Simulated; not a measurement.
# Se on Al(111), fcc start, 2x2 cell: work function, bands and core levels, part 3 of 3

Aim: how the adsorbate changes the work function, the valence spectrum and the core levels in Se on Al(111), fcc start, 2x2 cell.

DFT, PBE, plane-wave PAW, default files, scalar-relativistic.

So far, work function, upper face (eV): step 2 (the clean face) 4.02; step 3 (relaxation) 4.42.

### Step 4. Layer-resolved bands, DOS and potential (continued)

Regions along c: top from 13.3 to 20.3 Å, middle from 10.2 to 13.3 Å, bottom from 3.5 to 10.2 Å.

States with weight above 0.08 nearest the zero at K of the zone, within the window kept, -7.9 to 3.8 eV (levels that the program groups as degenerate share a row):

| E (eV) | weight, total | weight, top | weight, middle | weight, bottom |
| --- | --- | --- | --- | --- |
| -1.88 | 0.88 | 0.18 | 0.29 | 0.41 |
| -1.02 | 0.20 | 0.14 | 0.03 | 0.03 |
| -0.97 | 0.45 | 0.09 | 0.14 | 0.22 |
| -0.95 | 0.72 | 0.36 | 0.22 | 0.13 |
| -0.49 | 0.75 | 0.13 | 0.19 | 0.42 |
| 0.53 | 0.86 | 0.22 | 0.24 | 0.40 |
| 0.54 | 0.23 | 0.11 | 0.07 | 0.04 |
| 1.43 | 0.25 | 0.11 | 0.07 | 0.07 |
| 1.46 | 0.25 | 0.07 | 0.04 | 0.13 |
| 1.84 | 0.73 | 0.15 | 0.24 | 0.34 |

States with weight above 0.08 nearest the zero at Γ of the zone, within the window kept, -7.9 to 3.8 eV (levels that the program groups as degenerate share a row):

| E (eV) | weight, total | weight, top | weight, middle | weight, bottom |
| --- | --- | --- | --- | --- |
| -5.81 | 0.93 | 0.24 | 0.24 | 0.45 |
| -4.31 | 0.09 | 0.07 | 0.01 | 0.01 |
| -3.50 | 0.56 | 0.16 | 0.15 | 0.25 |
| -3.05 | 0.36 | 0.12 | 0.10 | 0.14 |
| -1.01 | 0.20 | 0.08 | 0.04 | 0.07 |
| -0.34 | 0.73 | 0.23 | 0.15 | 0.35 |
| 1.22 | 0.13 | 0.08 | 0.01 | 0.04 |
| 2.31 | 0.86 | 0.21 | 0.16 | 0.46 |
| 3.50 | 0.44 | 0.38 | 0.00 | 0.00 |

States with weight above 0.08 nearest the zero at M of the zone, within the window kept, -7.9 to 3.8 eV (levels that the program groups as degenerate share a row):

| E (eV) | weight, total | weight, top | weight, middle | weight, bottom |
| --- | --- | --- | --- | --- |
| -2.15 | 0.32 | 0.09 | 0.09 | 0.14 |
| -1.56 | 0.66 | 0.20 | 0.17 | 0.29 |
| -1.01 | 0.27 | 0.07 | 0.09 | 0.11 |
| -0.34 | 0.09 | 0.03 | 0.03 | 0.04 |
| -0.09 | 0.32 | 0.11 | 0.09 | 0.12 |
| 0.01 | 0.67 | 0.15 | 0.17 | 0.34 |
| 0.70 | 0.66 | 0.19 | 0.16 | 0.31 |
| 1.22 | 0.29 | 0.07 | 0.06 | 0.16 |
| 2.14 | 0.32 | 0.09 | 0.09 | 0.14 |
| 2.21 | 0.67 | 0.20 | 0.18 | 0.28 |

The largest force component on a free atom is 0.038 eV/Å, a little over the usual target of 0.03 eV/Å. At the Fermi level the DOS is 6.95 states/eV a cell, and on the broadened curves Al 3p holds 63 % of the total there.

### Step 5. Core holes

XPS shifts tell sites apart. Each chosen atom gets a core hole in a self-consistent pass of its own.

Input file input.yaml:

```yaml
crystal:
  lattice:
    - [5.713422792, 0.0, 0.0]
    - [2.856711396, 4.9479692804, 0.0]
    - [0.0, 0.0, 23.5474852626]
  atoms:
    - { symbol: Se_h, position: [0.1666788904, 0.1666662912, 0.6928041019] }
    - { symbol: Al, position: [-0.0075832904, -0.0075913975, 0.615975465] }
    - { symbol: Al_h, position: [0.5151878487, -0.0075905402, 0.6159764498] }
    - { symbol: Al, position: [-0.0075828779, 0.5151806452, 0.6159759708] }
    - { symbol: Al_h, position: [0.5000081985, 0.4999996105, 0.6089688749] }
    - { symbol: Al, position: [0.8385205858, 0.3307429661, 0.5166668482] }
    - { symbol: Al, position: [0.3307507815, 0.3307440067, 0.5166676151] }
    - { symbol: Al, position: [0.8333376897, 0.8333332712, 0.5115497381] }
    - { symbol: Al, position: [0.33075035, 0.8385125895, 0.5166672487] }
    - { symbol: Al_h, position: [0.166666667, 0.166666667, 0.417560303] }
    - { symbol: Al, position: [0.666666667, 0.166666667, 0.417560303] }
    - { symbol: Al, position: [0.166666667, 0.666666667, 0.417560303] }
    - { symbol: Al, position: [0.666666667, 0.666666667, 0.417560303] }
    - { symbol: Al, position: [0.0, 0.0, 0.318505349] }
    - { symbol: Al, position: [0.5, 0.0, 0.318505349] }
    - { symbol: Al, position: [0.0, 0.5, 0.318505349] }
    - { symbol: Al, position: [0.5, 0.5, 0.318505349] }
kpoints:
  mp_grid: { grid: [12, 12, 1] }
scf:
  occupations: { method: fermi_dirac, width: 0.05 }
  n_extra_bands: 14
hamiltonian:
  xc: pbe
  pseudopotentials: { kind: paw }
output:
  forces: true
  write_potential: true
  volumetric_format: []
  core_levels:
    shells: { Se_h: "3d", Al_h: "2p" }
    counted_from: fermi_level
    add_spin: false
efield:
  axis: 3
  dipole_correction: true
```

On the command line:

```sh
dft run input.yaml --threads 4 --pin off --max-ram 12288MiB --backend cpu --events-out ev --progress --plain --runs-dir out
```

The job ended after 3.2 min (4 threads of Arm Neoverse V2, shared host; peak memory 1.7 GiB).

This step gave:

* symmetry operations: 2

Each level is the free energy with the hole less that without it. The electron goes to the Fermi level, so the difference is a binding energy from E_F. The hole's nearest image is 5.7 Å away, and the holes carry no spin, so absolute levels are rough.

| atom | region | shell | level (eV) | shift (eV) | potential at nucleus, shift (V) | j lines (eV) | doubts |
| --- | --- | --- | --- | --- | --- | --- | --- |
| Se1 | adsorbate | 3d | 53.97 | - | +0.00 | 54.47 / 53.63 | - |
| Al3 | layer 1 | 2p | 73.17 | +0.20 | +0.26 | 73.44 / 73.03 | - |
| Al5 | layer 1 | 2p | 72.76 | -0.21 | -0.27 | 73.03 / 72.62 | - |
| Al10 | layer 3 | 2p | 72.97 | +0.00 | +0.00 | 73.24 / 72.83 | - |

Levels of p, d and f shells are means over their two j lines, weighted by degeneracy; the splitting comes from the atom's own solve. Shifts count from the last listed atom of each element. A higher potential at the nucleus binds core electrons more tightly, so that column is a rough initial-state shift.

The Al 2p lines of the listed atoms alone (other atoms of the cell aren't counted), as Gaussians 0.3 eV wide, no depth weighting. Table of intensity by Al 2p level; read off at these points:

Al 2p level (eV), intensity (%) and a bar:
```
     72.0          0 
     72.1          0 
     72.2          0 
     72.3          2 #
     72.4         12 ####
     72.5         35 ##########
     72.6         61 ##################
     72.7         75 #######################
     72.8         83 #########################
     72.9         94 ############################
     73.0        100 ##############################
     73.1         85 ##########################
     73.2         60 ##################
     73.3         45 ##############
     73.4         37 ###########
     73.5         26 ########
     73.6         12 ####
     73.7          3 #
     73.8          1 
     73.9          0 
     74.0          0
```

### Step 6. Outcome

```yaml
work_function: 4.43 eV (other face 4.05 eV)
change_from_the_clean_face: +0.41 eV
al_core_shifts_among_the_listed_atoms_from_the_last_listed_one: -0.21 to +0.20 eV
```

**Reading.** The Fermi level of Se on Al(111), fcc start, 2x2 cell lies 4.43 eV (other face 4.05 eV) below the vacuum, a change of +0.41 eV from the clean face. The sign fits the charge transfer: Se is more electronegative than the metal and draws charge outwards, a dipole that raises the barrier. Only the strongest levels a point were stored, too few to count surface states. After relaxation Se1 stands 1.85 Å above the top layer, bonded to 3 Al atoms at 2.50 Å. The bare lower face differs from the lower face of the clean 1×1 slab by 0.02 eV, a measure of the error from mesh and slab. Core shifts: Al -0.21 to +0.20 eV. Among the sites run, the most bound Al 2p level is that of Al3 (layer 1), bonded to 9 Al and 1 Se; the least bound, 0.41 eV shallower, that of Al5 (layer 1), bonded to 9 Al. At 21.2 eV the valence spectrum has its highest listed peaks within 10.8 eV at 0.7 eV (Se 4p), 1.2 eV (Se 4p), 2.2 eV (Se 4p), 3.1 eV (Se 4p) and 3.6 eV (Se 4p). At 1486.7 eV the valence spectrum has its highest listed peaks within 13 eV at 0.7 eV (Al 3s), 1.1 eV (mixed, Al 3s leading), 2.1 eV (Se 4p), 3.1 eV (Se 4p) and 3.6 eV (Se 4p). The shell named is the one with most of the intensity, cross sections included, not always the one with most states there. In the main run, from 1486.7 eV towards hard X-rays the Se 4s share grows by 20 points, as its cross section falls more slowly with photon energy than those of the shells it gains on. The slab's own atoms span 7.0 Å, so bulk bands appear as a few quantum-well levels, and states of the two faces can mix.

[Logs are printed without paths, hosts, clocks, repeated set-up lines and the standing remarks that a program may print on its own settings, such as how far it seeks lower states.]

[Hosts, paths, dates, database ids (printed as entryN), source tags and the programs' standing remarks are cut or masked in the printed files.]

[Maps of the electrostatic potential energy from the program leave out the sawtooth potential of an applied field or a dipole correction, so their vacuum need not be flat; work functions include it.]
